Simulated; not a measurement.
# C(111) with CH2F on 25 % of the top atoms and H on the rest: bands and core levels, part 3 of 3

Aim: core-level components, unfolded bands and work function of C(111) with CH2F on 25 % of the top atoms and H on the rest.

DFT, PBE, plane-wave PAW, default files, scalar-relativistic.

So far, gap on the k-mesh (eV): step 2 (layer-resolved bands, DOS and potential) 2.91.

### Step 3. Core levels by total-energy differences

XPS shifts tell sites apart. Each chosen atom gets a core hole in a self-consistent pass of its own.

The input, input.yaml:

```yaml
crystal:
  lattice:
    - [5.044499777, 0.0, 0.0]
    - [2.5222498885, 4.3686649563, 0.0]
    - [0.0, 0.0, 21.6679089229]
  atoms:
    - { symbol: F, position: [0.0012613383, 0.2146851637, 0.6973229068] }
    - { symbol: H, position: [0.7946680672, -0.0251798608, 0.6790222891] }
    - { symbol: H, position: [0.1975247854, 0.7682747498, 0.6792705511] }
    - { symbol: C_h, position: [-0.0018483707, -0.0222436109, 0.6627317364] }
    - { symbol: H, position: [0.4886091305, 0.00405438, 0.637442038] }
    - { symbol: H, position: [0.0023121191, 0.5015118688, 0.6371077176] }
    - { symbol: H, position: [0.5074548406, 0.4917957529, 0.6375434697] }
    - { symbol: C_h, position: [0.0004924817, 0.0003823957, 0.5904432123] }
    - { symbol: C, position: [0.4977704464, 0.0007190827, 0.5867047683] }
    - { symbol: C, position: [0.0002854469, 0.5019646661, 0.5867061585] }
    - { symbol: C, position: [0.501692552, 0.4982682505, 0.586810618] }
    - { symbol: C, position: [0.8345787718, 0.3328727226, 0.5651896286] }
    - { symbol: C, position: [0.3331653651, 0.3336927499, 0.5639807478] }
    - { symbol: C, position: [0.8323490823, 0.8347873248, 0.5649043072] }
    - { symbol: C, position: [0.3329717687, 0.8327175136, 0.5649785906] }
    - { symbol: C, position: [0.8345267488, 0.3316394878, 0.493352852] }
    - { symbol: C, position: [0.3334048034, 0.3334215013, 0.492805993] }
    - { symbol: C, position: [0.8334233445, 0.8347668306, 0.4932567535] }
    - { symbol: C, position: [0.3320144372, 0.8334860276, 0.4932795227] }
    - { symbol: C_h, position: [0.1668179935, 0.1663576915, 0.4693311031] }
    - { symbol: C, position: [0.6668240737, 0.1668166081, 0.4692747441] }
    - { symbol: C, position: [0.1663597731, 0.6669163698, 0.4692995682] }
    - { symbol: C, position: [0.6667134875, 0.6665491613, 0.4697814225] }
    - { symbol: C, position: [0.166666667, 0.166666667, 0.398047275] }
    - { symbol: C, position: [0.666666667, 0.166666667, 0.398047275] }
    - { symbol: C, position: [0.166666667, 0.666666667, 0.398047275] }
    - { symbol: C, position: [0.666666667, 0.666666667, 0.398047275] }
    - { symbol: C, position: [0.0, 0.0, 0.374286233] }
    - { symbol: C, position: [0.5, 0.0, 0.374286233] }
    - { symbol: C, position: [0.0, 0.5, 0.374286233] }
    - { symbol: C, position: [0.5, 0.5, 0.374286233] }
    - { symbol: H, position: [0.0, 0.0, 0.323058401] }
    - { symbol: H, position: [0.5, 0.0, 0.323058401] }
    - { symbol: H, position: [0.0, 0.5, 0.323058401] }
    - { symbol: H, position: [0.5, 0.5, 0.323058401] }
kpoints:
  mp_grid: { grid: [6, 6, 1] }
scf:
  occupations: { method: fermi_dirac, width: 0.02 }
  n_extra_bands: 25
hamiltonian:
  xc: pbe
  pseudopotentials: { kind: paw }
output:
  forces: true
  write_potential: true
  volumetric_format: []
  core_levels:
    shells: { C_h: "1s" }
    counted_from: conduction_bottom
    add_spin: false
efield:
  axis: 3
  dipole_correction: true
```

Started as:

```bash
$ dft run input.yaml --threads 4 --pin off --max-ram 11264MiB --backend cpu --events-out ev --progress --plain --runs-dir out
```

Numbers of over 12 decimals in the logs are rounded to 6 here.

Log:

```text
[...]
Crystal: 35 atoms, lattice volume = 477.512 Å³
Basis set: ecut = 420 eV, 9415 PW (Γ), exchange–correlation on 72×72×300 points (8 copies of the dense FFT grid, shifted against one another)
Bands: 83, of which v1, the nominal top of the filled ones, is band 58 counted from 1 (57 counted from 0)
Symmetry: 1 space group operations
[...]
k-points: 20 of 36 (time reversal used)
[...]
SCF iter   1: F=—  HF=-7222.942912 eV  |F-HF|=—  |Δ(HF+E_count)|=         —  Δρ=3.58e-3  dr2=1.63e-1  ethr=1.77e-3  p=-0.051 e·Å  D=-1.93e-2 V/Å  ΔV_dip=0.42 eV  dr2_dipole=3.14e-3  V_vac-E_F(+/−)=3.29/2.88 eV  ⟨swp⟩=15.8  Hψ=13438  notcnv=0  defer=177
[...]
SCF iter   8: F=-7222.920217 eV  HF=-7222.920217 eV  |F-HF|=9.89e-9  |Δ(HF+E_count)|=   1.26e-7  Δρ=3.01e-6  dr2=2.93e-8  ethr=8.62e-11  p=-0.105 e·Å  D=-3.97e-2 V/Å  ΔV_dip=0.86 eV  dr2_dipole=6.29e-11  V_vac-E_F(+/−)=3.11/2.25 eV  ⟨swp⟩=30.1  Hψ=19397  notcnv=0
SCF 1 converged in 8 iterations: F = -7222.920217 eV  dr2 = 2.93e-8
[...]
── core hole 1/3: 1s of C_h 3 ──
── 1s of C_h 3: 287.395 eV over the cell without the hole, in 24 iterations ──
── core hole 2/3: 1s of C_h 7 ──
── 1s of C_h 7: 287.385 eV over the cell without the hole, in 20 iterations ──
── core hole 3/3: 1s of C_h 19 ──
── 1s of C_h 19: 287.270 eV over the cell without the hole, in 16 iterations ──
SCF converged after 8 iterations
Free energy (F): -7222.920217 eV
[...]
Internal energy: -7222.920217 eV  (E = F + TS)
E sigma→0 (E₀):  -7222.920217 eV
Fermi energy:    2.886871 eV
Dipole field:    D = -0.039662 V/Å  (p = -0.104665 e·Å, saw-weighted, corrected)
Work function:   Φ+ = 3.1128 eV   Φ− = 2.2531 eV
[...]
--- Forces (eV/Å), atoms counted from 1 ---
  atom   1  F      -0.00327975    -0.00587972    -0.00890225
  atom   2  H       0.00355613    -0.00276015    -0.00224152
  atom   3  H       0.00147054    -0.00533938    -0.00209559
  atom   4  C_h     0.01493626     0.00851731     0.00793975
  atom   5  H      -0.00483273    -0.00232554    -0.00168803
  atom   6  H       0.00006774    -0.00150231    -0.00158407
  atom   7  H      -0.00392296     0.00314670     0.00425351
  atom   8  C_h     0.00056456     0.00047872     0.01040821
  atom   9  C      -0.01000403    -0.00039618    -0.00526125
  atom  10  C       0.00433377    -0.00025795     0.00268992
  atom  11  C      -0.00558440     0.00573572    -0.00153012
  atom  12  C      -0.00106092    -0.00632331    -0.00374128
  atom  13  C      -0.00162306     0.00230442    -0.00034218
  atom  14  C       0.00883963    -0.00255708    -0.00686050
  atom  15  C      -0.00699868     0.00140941     0.00104614
  atom  16  C       0.00072116     0.00776996     0.00366291
  atom  17  C       0.00177291    -0.00126279     0.00261423
  atom  18  C      -0.00297263     0.00281908     0.00601708
  atom  19  C       0.00604027     0.00199227     0.00376313
  atom  20  C_h    -0.00268519    -0.00162047    -0.00415046
  atom  21  C      -0.00008979    -0.00204096    -0.00795818
  atom  22  C      -0.00142479    -0.00094805    -0.00442743
  atom  23  C       0.00007418    -0.00091777    -0.01024202
  atom  24  C      -0.03126646    -0.03016264    -0.92117979
  atom  25  C       0.04677095    -0.00147206    -0.94243581
  atom  26  C      -0.01503295     0.04485155    -0.93423834
  atom  27  C       0.00131649    -0.01209699    -0.75270032
  atom  28  C      -0.00004406     0.00042150     0.73859186
  atom  29  C      -0.00030562     0.00019331     0.80120892
  atom  30  C       0.00037725    -0.00020921     0.79602624
  atom  31  C       0.00023685    -0.00121776     0.79325248
  atom  32  H       0.00037575     0.00014724     0.10718391
  atom  33  H       0.00121920    -0.00359205     0.11129038
  atom  34  H      -0.00280861    -0.00008551     0.11080899
  atom  35  H       0.00133731     0.00330234     0.11092786
  max |Σ_I F_I| component: 1.22e-4 eV/Å
--- Band table (eV; the first three rows and the last of 20) ---
  k-point 0: bands = [... 54 lower, 0.3601, 0.3720, 1.4190, 1.4250, 4.3377, 4.8041, 5.8416, 6.5096, ... 21 higher]
  k-point 1: bands = [... 54 lower, 0.0604, 0.1516, 0.7066, 1.1650, 4.5020, 4.9546, 6.0288, 6.6078, ... 21 higher]
  k-point 2: bands = [... 54 lower, -0.9084, -0.6742, -0.0249, 0.5104, 4.9843, 5.3679, 6.4636, 6.5756, ... 21 higher]
  k-point 19: bands = [... 54 lower, -0.5257, -0.4761, -0.2651, -0.2526, 5.5855, 5.7361, 5.7947, 6.1953, ... 21 higher]
--- Core levels from the conduction bottom, as differences alone (as output.core_levels.counted_from types it; a hole's nearest image at 5.0 Å) ---
  the holes have no spin, as output.core_levels.add_spin types it
  atom         alike  shell      binding/eV   shift/eV difference/eV images/eV   SCF
  C_h 3            1     1s               –     +0.000       287.395         –    24
  C_h 7            1     1s               –     -0.010       287.385         –    20
  C_h 19           1     1s               –     -0.125       287.270         –    16
  the dataset of C_h with a 1s hole: scattering error 0.003 eV (0.001 eV in the local channel); free atom: scalar-relativistic, large and small components
```

The job ended after 5 min (4 threads of Arm Neoverse V1, shared host; peak memory 1.5 GiB).

Each level is the free energy with the hole less that without it. The electron stays in the lowest empty state, so these are excitation energies, not binding energies. The hole's nearest image is 5.0 Å away, and the holes carry no spin, so absolute levels are rough.

```csv
atom,region,shell,level (eV),shift (eV),j lines (eV),doubts
C4,adsorbate,1s,287.39,+0.13,-,-
C8,layer 1,1s,287.39,+0.12,-,-
C20,middle,1s,287.27,+0.00,-,-
```

Shifts count from the last listed atom of each element. With the electron kept in the cell, its attraction to the hole differs by site and enters these shifts.

The C 1s lines of the listed atoms alone (other atoms of the cell aren't counted), as Gaussians 0.3 eV wide, no depth weighting. Intensity against C 1s level; read off at these points:

```
C 1s level (eV)  intensity (%)
         286.70        0.00173
         286.80         0.0433
         286.90          0.598
         287.00           4.61
         287.10           20.7
         287.20           55.8
         287.30           92.9
         287.35           99.9
         287.40           94.8
         287.50           57.7
         287.60           20.2
         287.70           3.96
         287.80          0.426
         287.90         0.0249
         288.00         8.1e-4
```

### Step 4. What came out

* ionisation potential: 4.57 eV (upper face; lower face 3.72 eV)
* electron affinity (Kohn–Sham): 1.66 eV (slab's lowest empty level against the upper vacuum)
* C core shifts among the listed atoms, from the last listed one: +0.00 to +0.13 eV

In words: The valence top of C(111) with CH2F on 25 % of the top atoms and H on the rest lies 4.57 eV (upper face; lower face 3.72 eV) below the vacuum and the lowest empty level 1.66 eV below the vacuum of the upper face. That empty level sits on the lower face (85 % of its weight), so it is a surface level and no edge of the bulk's conduction band; it lies 0.80 eV below the vacuum of that face. Only the strongest levels a point were stored, too few to count surface states. The upper face's value lies 0.86 eV above that of the hydrogen-covered lower face; the difference is the dipole step of the groups. Core shifts: C +0.00 to +0.13 eV. At 21.2 eV the valence spectrum has its highest listed peaks within 10.8 eV at 3.8 eV (C 2p), 4.4 eV (C 2p), 4.7 eV (C 2p), 6.0 eV (C 2p) and 7.3 eV (C 2p). At 1486.7 eV the valence spectrum has its highest listed peaks within 27.1 eV at 13.2 eV (C 2s), 14.6 eV (C 2s), 15.7 eV (C 2s), 15.8 eV (C 2s) and 25.6 eV (F 2s). The shell named is the one with most of the intensity, cross sections included, not always the one with most states there. The slab's own atoms span 4.7 Å, so bulk bands appear as a few quantum-well levels, and states of the two faces can mix. The affinity uses the Kohn–Sham gap, which is too small, so the true affinity is lower and the true ionisation potential usually higher.

[Logs are printed without paths, hosts, clocks, repeated set-up lines and the standing remarks that a program may print on its own settings, such as how far it seeks lower states.]

[Hosts, paths, dates, database ids (printed as entryN), source tags and the programs' standing remarks are cut or masked in the printed files.]

[Maps of the electrostatic potential energy from the program leave out the sawtooth potential of an applied field or a dipole correction, so their vacuum need not be flat; work functions include it.]
